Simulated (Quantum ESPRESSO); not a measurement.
# Tuning the work function of Rh(111), part 3 of 8

Aim: how a monolayer of each of several elements shifts the work function of Rh(111).

Quantum ESPRESSO 7.5; plane-wave DFT, PBE, GBRV ultrasoft pseudopotentials.

So far. Step 4 (Self-consistent run, clean face): Inside the slab this potential holds the local part of the pseudopotentials, which can be repulsive at the nuclei; only its value in the vacuum has a meaning of its own. Step 5 (Projected density of states, clean face): The atomic orbitals miss 0.1 % of the occupied states; for empty states the projections can miss much more.

### 6. Relaxation with pw.x, C overlayer

System of this step: Rh(111), 5 layers, one monolayer of C on fcc sites. The cell holds 6 atoms: 5 Rh and 1 C. Its edges and angles: a = 2.687 Å, b = 2.687 Å, c = 27.776 Å, α = 90.0°, β = 90.0°, γ = 60.0°. It derives from Rh. Vacuum lies along c.

File C.relax.in:

```
&control
  prefix = 'C.relax'
  outdir = './out'
  pseudo_dir = './pseudo'
  nstep = 40
  forc_conv_thr = 0.001
  calculation = 'relax'
/
&system
  ibrav = 0
  nat = 6
  ntyp = 2
  ecutwfc = 40
  ecutrho = 200
  occupations = 'smearing'
  smearing = 'mv'
  degauss = 0.02
/
&electrons
  conv_thr = 1e-07
  mixing_beta = 0.4
  electron_maxstep = 120
  mixing_mode = 'local-TF'
/
&ions
/
ATOMIC_SPECIES
  Rh  102.9055  rh_pbe_v1.4.uspp.F.UPF
  C   12.0110  c_pbe_v1.2.uspp.F.UPF
CELL_PARAMETERS angstrom
  2.68700576850888 0.00000000000000 0.00000000000000
  1.34350288425444 2.32701525564402 0.00000000000000
  0.00000000000000 0.00000000000000 27.77572409168231
ATOMIC_POSITIONS crystal
  Rh  0.666666666700 0.666666666700 0.298822092724 0 0 0
  Rh  0.000000000000 0.000000000000 0.377809449298 0 0 0
  Rh  0.333333333300 0.333333333300 0.456796805871 0 0 0
  Rh  0.666666666700 0.666666666700 0.535784162445
  Rh  0.000000000000 0.000000000000 0.614771519019
  C   0.333333333333 0.333333333333 0.669912429159
K_POINTS automatic
  12 12 1 0 0 0
```

Launch:

```
$ OMP_NUM_THREADS=1 mpirun -n 4 pw.x -nk 4 -in C.relax.in > C.relax.out
```

The log of the run:

```text
[banner, memory and clock lines left out]
Program PWSCF v.7.5 starts
[...]
Message from routine setup:
[...]
number of electrons       =        79.00
     number of Kohn-Sham states=           48
     kinetic-energy cutoff     =      40.0000  Ry
     charge density cutoff     =     200.0000  Ry
[...]
number of k points=    19  Marzari-Vanderbilt smearing, width (Ry)=  0.0200
[...]
Dense  grid:    56109 G-vectors     FFT dimensions: (  24,  24, 240)
[...]
negative rho (up, down):  3.024E-01 0.000E+00
     Starting wfcs are   64 randomized atomic wfcs
[...]
negative rho (up, down):  3.106E-01 0.000E+00
[...]
estimated scf accuracy    <     250.78409556 Ry
[...]
negative rho (up, down):  3.220E-01 0.000E+00
[...]
estimated scf accuracy    <      38.44422483 Ry
[...]
negative rho (up, down):  3.237E-01 0.000E+00
[...]
estimated scf accuracy    <       9.67525658 Ry
[...]
negative rho (up, down):  3.296E-01 0.000E+00
[...]
estimated scf accuracy    <       1.09854502 Ry
[...]
negative rho (up, down):  3.324E-01 0.000E+00
[...]
estimated scf accuracy    <       0.92916263 Ry
[...]
negative rho (up, down):  3.320E-01 0.000E+00
[...]
estimated scf accuracy    <       0.12755977 Ry
[...]
negative rho (up, down):  3.316E-01 0.000E+00
[...]
estimated scf accuracy    <       0.03592773 Ry
[...]
negative rho (up, down):  3.268E-01 0.000E+00
[...]
estimated scf accuracy    <       0.02002768 Ry
[...]
negative rho (up, down):  3.182E-01 0.000E+00
[...]
estimated scf accuracy    <       0.00727452 Ry
[...]
negative rho (up, down):  3.122E-01 0.000E+00
[...]
estimated scf accuracy    <       0.00595806 Ry
[...]
negative rho (up, down):  3.097E-01 0.000E+00
[...]
estimated scf accuracy    <       0.00130386 Ry
[...]
negative rho (up, down):  3.106E-01 0.000E+00
[...]
estimated scf accuracy    <       0.00255108 Ry
[...]
negative rho (up, down):  3.104E-01 0.000E+00
[...]
estimated scf accuracy    <       0.00043176 Ry
[...]
negative rho (up, down):  3.107E-01 0.000E+00
[...]
estimated scf accuracy    <       0.00030546 Ry
[...]
negative rho (up, down):  3.103E-01 0.000E+00
[...]
estimated scf accuracy    <       0.00034644 Ry
[...]
negative rho (up, down):  3.105E-01 0.000E+00
[...]
estimated scf accuracy    <       0.00029307 Ry
[...]
negative rho (up, down):  3.112E-01 0.000E+00
[...]
estimated scf accuracy    <       0.00011275 Ry
[...]
negative rho (up, down):  3.106E-01 0.000E+00
[...]
estimated scf accuracy    <       0.00006551 Ry
[...]
negative rho (up, down):  3.101E-01 0.000E+00
[...]
estimated scf accuracy    <       0.00003639 Ry
[...]
negative rho (up, down):  3.099E-01 0.000E+00
[...]
estimated scf accuracy    <       0.00001543 Ry
[...]
negative rho (up, down):  3.102E-01 0.000E+00
[...]
estimated scf accuracy    <       0.00000540 Ry
[...]
negative rho (up, down):  3.099E-01 0.000E+00
[...]
estimated scf accuracy    <       0.00000331 Ry
[...]
negative rho (up, down):  3.099E-01 0.000E+00
[...]
estimated scf accuracy    <       0.00000034 Ry
[...]
negative rho (up, down):  3.098E-01 0.000E+00
[...]
estimated scf accuracy    <       0.00000024 Ry
[...]
negative rho (up, down):  3.098E-01 0.000E+00
[...]
the Fermi energy is     5.4578 ev
!    total energy              =    -867.16421418 Ry
     estimated scf accuracy    <       0.00000002 Ry
     smearing contrib. (-TS)   =       0.00011273 Ry
     internal energy E=F+TS    =    -867.16432691 Ry
[...]
one-electron contribution =  -10702.22479216 Ry
     hartree contribution      =    5377.46390271 Ry
     xc contribution           =    -152.98988005 Ry
     ewald contribution        =    4610.58644260 Ry
     convergence has been achieved in  25 iterations
     negative rho (up, down):  3.098E-01 0.000E+00
[...]
Total force =     0.158727     Total SCF correction =     0.000316
[...]
negative rho (up, down):  3.074E-01 0.000E+00
[...]
negative rho (up, down):  3.083E-01 0.000E+00
[...]
estimated scf accuracy    <       0.65523950 Ry
[...]
negative rho (up, down):  3.083E-01 0.000E+00
[...]
estimated scf accuracy    <       0.27186200 Ry
[...]
negative rho (up, down):  3.084E-01 0.000E+00
[...]
estimated scf accuracy    <       0.03810734 Ry
[...]
negative rho (up, down):  3.085E-01 0.000E+00
[...]
estimated scf accuracy    <       0.00604292 Ry
[...]
negative rho (up, down):  3.087E-01 0.000E+00
[...]
estimated scf accuracy    <       0.00337237 Ry
[...]
negative rho (up, down):  3.086E-01 0.000E+00
[...]
estimated scf accuracy    <       0.00015965 Ry
[...]
negative rho (up, down):  3.085E-01 0.000E+00
[...]
estimated scf accuracy    <       0.00004489 Ry
[...]
negative rho (up, down):  3.083E-01 0.000E+00
[...]
estimated scf accuracy    <       0.00002045 Ry
[...]
negative rho (up, down):  3.080E-01 0.000E+00
[...]
estimated scf accuracy    <       0.00000641 Ry
[...]
negative rho (up, down):  3.078E-01 0.000E+00
[...]
estimated scf accuracy    <       0.00000602 Ry
[...]
negative rho (up, down):  3.076E-01 0.000E+00
[...]
estimated scf accuracy    <       0.00000250 Ry
[...]
negative rho (up, down):  3.076E-01 0.000E+00
[...]
estimated scf accuracy    <       0.00000022 Ry
[...]
negative rho (up, down):  3.075E-01 0.000E+00
[...]
the Fermi energy is     5.5166 ev
!    total energy              =    -867.18548718 Ry
     estimated scf accuracy    <       0.00000007 Ry
     smearing contrib. (-TS)   =      -0.00043241 Ry
     internal energy E=F+TS    =    -867.18505476 Ry
[...]
one-electron contribution =  -10656.54379181 Ry
     hartree contribution      =    5354.73199394 Ry
     xc contribution           =    -153.04086779 Ry
     ewald contribution        =    4587.66761090 Ry
     convergence has been achieved in  13 iterations
     negative rho (up, down):  3.075E-01 0.000E+00
[...]
Total force =     0.109877     Total SCF correction =     0.000821
[...]
negative rho (up, down):  3.068E-01 0.000E+00
[...]
negative rho (up, down):  3.079E-01 0.000E+00
[...]
estimated scf accuracy    <       0.84747214 Ry
[...]
negative rho (up, down):  3.077E-01 0.000E+00
[...]
estimated scf accuracy    <       0.20284093 Ry
[...]
negative rho (up, down):  3.076E-01 0.000E+00
[...]
ewald contribution        =    4561.29882579 Ry
     convergence has been achieved in  13 iterations
     negative rho (up, down):  3.070E-01 0.000E+00
[...]
Total force =     0.054754     Total SCF correction =     0.000815
[...]
negative rho (up, down):  3.080E-01 0.000E+00
[...]
negative rho (up, down):  3.092E-01 0.000E+00
[...]
estimated scf accuracy    <       0.88982997 Ry
[...]
negative rho (up, down):  3.092E-01 0.000E+00
[...]
estimated scf accuracy    <       0.13356665 Ry
[...]
negative rho (up, down):  3.092E-01 0.000E+00
[...]
estimated scf accuracy    <       0.08161339 Ry
[...]
negative rho (up, down):  3.093E-01 0.000E+00
[...]
estimated scf accuracy    <       0.00568164 Ry
[...]
negative rho (up, down):  3.093E-01 0.000E+00
[...]
estimated scf accuracy    <       0.00105699 Ry
[...]
negative rho (up, down):  3.092E-01 0.000E+00
[...]
estimated scf accuracy    <       0.00020279 Ry
[...]
negative rho (up, down):  3.092E-01 0.000E+00
[...]
estimated scf accuracy    <       0.00008019 Ry
[...]
negative rho (up, down):  3.091E-01 0.000E+00
[...]
estimated scf accuracy    <       0.00001744 Ry
[...]
negative rho (up, down):  3.091E-01 0.000E+00
[...]
estimated scf accuracy    <       0.00000667 Ry
[...]
negative rho (up, down):  3.089E-01 0.000E+00
[...]
estimated scf accuracy    <       0.00000174 Ry
[...]
negative rho (up, down):  3.089E-01 0.000E+00
[...]
estimated scf accuracy    <       0.00000108 Ry
[...]
negative rho (up, down):  3.088E-01 0.000E+00
[...]
estimated scf accuracy    <       0.00000088 Ry
[...]
negative rho (up, down):  3.088E-01 0.000E+00
[...]
estimated scf accuracy    <       0.00000008 Ry
[...]
negative rho (up, down):  3.088E-01 0.000E+00
[...]
the Fermi energy is     5.8304 ev
!    total energy              =    -867.20392171 Ry
     estimated scf accuracy    <       0.00000003 Ry
     smearing contrib. (-TS)   =      -0.00109840 Ry
     internal energy E=F+TS    =    -867.20282331 Ry
[...]
one-electron contribution =  -10549.73055876 Ry
     hartree contribution      =    5301.94715289 Ry
     xc contribution           =    -153.21432069 Ry
     ewald contribution        =    4533.79490325 Ry
     convergence has been achieved in  14 iterations
     negative rho (up, down):  3.088E-01 0.000E+00
[...]
Total force =     0.017633     Total SCF correction =     0.000754
[...]
negative rho (up, down):  3.093E-01 0.000E+00
[...]
negative rho (up, down):  3.093E-01 0.000E+00
[...]
estimated scf accuracy    <       0.02789034 Ry
[...]
negative rho (up, down):  3.092E-01 0.000E+00
[...]
estimated scf accuracy    <       0.01787260 Ry
[...]
negative rho (up, down):  3.092E-01 0.000E+00
[...]
estimated scf accuracy    <       0.00141354 Ry
[...]
negative rho (up, down):  3.092E-01 0.000E+00
[...]
estimated scf accuracy    <       0.00074262 Ry
[...]
negative rho (up, down):  3.092E-01 0.000E+00
[...]
estimated scf accuracy    <       0.00016585 Ry
[...]
negative rho (up, down):  3.092E-01 0.000E+00
[...]
estimated scf accuracy    <       0.00000345 Ry
[...]
negative rho (up, down):  3.092E-01 0.000E+00
[...]
estimated scf accuracy    <       0.00000184 Ry
[...]
negative rho (up, down):  3.092E-01 0.000E+00
[...]
estimated scf accuracy    <       0.00000017 Ry
[...]
negative rho (up, down):  3.092E-01 0.000E+00
[...]
estimated scf accuracy    <       0.00000010 Ry
[...]
negative rho (up, down):  3.092E-01 0.000E+00
[...]
estimated scf accuracy    <       0.00000009 Ry
[...]
negative rho (up, down):  3.092E-01 0.000E+00
[...]
estimated scf accuracy    <       0.00000004 Ry
[...]
negative rho (up, down):  3.092E-01 0.000E+00
[...]
the Fermi energy is     5.8035 ev
!    total energy              =    -867.20419998 Ry
     estimated scf accuracy    <          3.6E-09 Ry
     smearing contrib. (-TS)   =      -0.00110661 Ry
     internal energy E=F+TS    =    -867.20309337 Ry
[...]
one-electron contribution =  -10555.30405056 Ry
     hartree contribution      =    5304.69310271 Ry
     xc contribution           =    -153.19716001 Ry
     ewald contribution        =    4536.60501450 Ry
     convergence has been achieved in  12 iterations
     negative rho (up, down):  3.092E-01 0.000E+00
[...]
Total force =     0.009145     Total SCF correction =     0.000241
[...]
negative rho (up, down):  3.096E-01 0.000E+00
[...]
negative rho (up, down):  3.097E-01 0.000E+00
[...]
estimated scf accuracy    <       0.02986793 Ry
[...]
negative rho (up, down):  3.097E-01 0.000E+00
[...]
estimated scf accuracy    <       0.00405963 Ry
[...]
negative rho (up, down):  3.097E-01 0.000E+00
[...]
estimated scf accuracy    <       0.00234768 Ry
[...]
negative rho (up, down):  3.097E-01 0.000E+00
[...]
estimated scf accuracy    <       0.00038868 Ry
[...]
negative rho (up, down):  3.097E-01 0.000E+00
[...]
estimated scf accuracy    <       0.00009548 Ry
[...]
negative rho (up, down):  3.097E-01 0.000E+00
[...]
estimated scf accuracy    <       0.00000563 Ry
[...]
negative rho (up, down):  3.097E-01 0.000E+00
[...]
estimated scf accuracy    <       0.00000070 Ry
[...]
negative rho (up, down):  3.097E-01 0.000E+00
[...]
estimated scf accuracy    <       0.00000032 Ry
[...]
negative rho (up, down):  3.097E-01 0.000E+00
[...]
estimated scf accuracy    <       0.00000010 Ry
[...]
negative rho (up, down):  3.097E-01 0.000E+00
[...]
estimated scf accuracy    <       0.00000002 Ry
[...]
negative rho (up, down):  3.097E-01 0.000E+00
[...]
estimated scf accuracy    <       0.00000002 Ry
[...]
negative rho (up, down)
[...]
the Fermi energy is     5.8109 ev
!    total energy              =    -867.20441228 Ry
     estimated scf accuracy    <          7.9E-10 Ry
     smearing contrib. (-TS)   =      -0.00106144 Ry
     internal energy E=F+TS    =    -867.20335084 Ry
[...]
one-electron contribution =  -10532.40295753 Ry
     hartree contribution      =    5293.27290933 Ry
     xc contribution           =    -153.19617483 Ry
     ewald contribution        =    4525.12287219 Ry
     convergence has been achieved in  13 iterations
     negative rho (up, down):  3.097E-01 0.000E+00
[...]
Total force =     0.003297     Total SCF correction =     0.000080
[...]
negative rho (up, down):  3.098E-01 0.000E+00
[...]
negative rho (up, down):  3.098E-01 0.000E+00
[...]
estimated scf accuracy    <       0.00439030 Ry
[...]
negative rho (up, down):  3.098E-01 0.000E+00
[...]
estimated scf accuracy    <       0.00002887 Ry
[...]
negative rho (up, down):  3.098E-01 0.000E+00
[...]
estimated scf accuracy    <       0.00004720 Ry
[...]
negative rho (up, down):  3.098E-01 0.000E+00
[...]
estimated scf accuracy    <       0.00002590 Ry
[...]
negative rho (up, down):  3.098E-01 0.000E+00
[...]
estimated scf accuracy    <       0.00000376 Ry
[...]
negative rho (up, down):  3.098E-01 0.000E+00
[...]
estimated scf accuracy    <       0.00000149 Ry
[...]
negative rho (up, down):  3.098E-01 0.000E+00
[...]
estimated scf accuracy    <       0.00000023 Ry
[...]
negative rho (up, down):  3.098E-01 0.000E+00
[...]
estimated scf accuracy    <       0.00000010 Ry
[...]
negative rho (up, down):  3.098E-01 0.000E+00
[...]
estimated scf accuracy    <       0.00000005 Ry
[...]
negative rho (up, down):  3.098E-01 0.000E+00
[...]
estimated scf accuracy    <       0.00000005 Ry
[...]
negative rho (up, down):  3.098E-01 0.000E+00
[...]
estimated scf accuracy    <       0.00000001 Ry
[...]
negative rho (up, down):  3.098E-01 0.000E+00
[...]
estimated scf accuracy    <          2.3E-09 Ry
[...]
negative rho (up, down):  3.098E-01 0.000E+00
[...]
```

It took 10 min on 4 MPI ranks of Arm Neoverse V1, shared host; peak memory 0.66 GiB.

Step by step:

```
step  energy less that of the first step (eV)  largest force (eV/Å)
   1                                   0.0000                3.3541
   2                                  -0.2894                2.3014
   3                                  -0.4867                1.1233
   4                                  -0.5402                0.3548
   5                                  -0.5440                0.2320
   6                                  -0.5453                0.1438
   7                                  -0.5463                0.0728
   8                                  -0.5468                0.0605
   9                                  -0.5469                0.0687
  10                                  -0.5471                0.0705
  11                                  -0.5475                0.0675
  12                                  -0.5479                0.0578
  13                                  -0.5483                0.0377
  14                                  -0.5485                0.0105
```

The atoms that moved most (Å):

```
atom     dx     dy      dz  length
 Rh5  0.000  0.000   0.245   0.245
  C6  0.000  0.000  -0.102   0.102
```

The relaxation lowers the energy by 91 meV an atom. On the free atoms the largest force ends at 0.011 eV/Å.

Read from the output:

```
free energy  : -11798.9186 eV
Fermi energy : 5.804 eV
```

(Part 3 of 8 ends here.)

[Logs are printed without paths, hosts, clocks, repeated set-up lines and the standing remarks that a program may print on its own settings, such as how far it seeks lower states.]

[Hosts, paths, dates, database ids (printed as entryN), source tags and the programs' standing remarks are cut or masked in the printed files.]

[Maps of the electrostatic potential energy from the unnamed code leave out the sawtooth potential of an applied field or a dipole correction, so their vacuum need not be flat; planar profiles and work functions include it.]
